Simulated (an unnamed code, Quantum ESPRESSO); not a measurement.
# 2H-MoSe2 on blue phosphorene, AA stacking: the dipole at a withheld member of a series

**Set-up.** Quantum ESPRESSO 7.5, PBE, GBRV ultrasoft. Cell and atoms are relaxed without a field with a D3(BJ) correction and then held. Sawtooth field with dipole correction, 17 Å of vacuum in the starting cell, Fermi-Dirac smearing of 0.002 Ry; bands along a path at each field. The series steps the field along the normal.

| field along the normal | dipole (e Å) |
| --- | --- |
| 0 V/Å | −0.0011 |
| 0.05 V/Å | 0.0232 |
| 0.1 V/Å | 0.0476 |
| 0.2 V/Å | 0.0962 |
| 0.3 V/Å | 0.1450 |

To predict: What is the dipole at 0.4 V/Å?

**Fit.** The rows at 0.2 V/Å and 0.3 V/Å give a slope of (0.1450 − (0.0962))/(0.3 − (0.2)) = 0.488, so a straight line gives 0.1938 e Å. A parabola through these and the row at 0.1 V/Å gives 0.1940 e Å.

What the calculation gave: 0.1938 e Å. The line misses by 0.0000 and the parabola by +0.0002 e Å. Both misses are under 5 % of the step from the nearer row.

**Limits.** Ions are held; semilocal gaps are too small; in strong fields empty levels can belong to the vacuum; one stacking. The layers share one strained lattice. Members without a usable value, or on the other side of zero field or charge, are not listed.

Wall times in the study that this comes from, which may hold more runs than are used here (PBE, MoP2Se2, 5 atoms), all on 4 MPI ranks of Arm Neoverse V1, shared host:

| program | run | k-mesh | cutoff | runs | wall time |
| --- | --- | --- | --- | --- | --- |
| Quantum ESPRESSO's pw.x | SCF | 12×12×1 | 40 Ry | 11 | 77 s to 2.6 min each |
| Quantum ESPRESSO's pp.x | post-processing | – | – | 11 | 1.2 s each |
| Quantum ESPRESSO's pw.x | bands at fixed density | – | 40 Ry | 11 | 36 to 44 s each |

Each time is that of one step. Some steps read the files of earlier runs, which need not all be listed here.
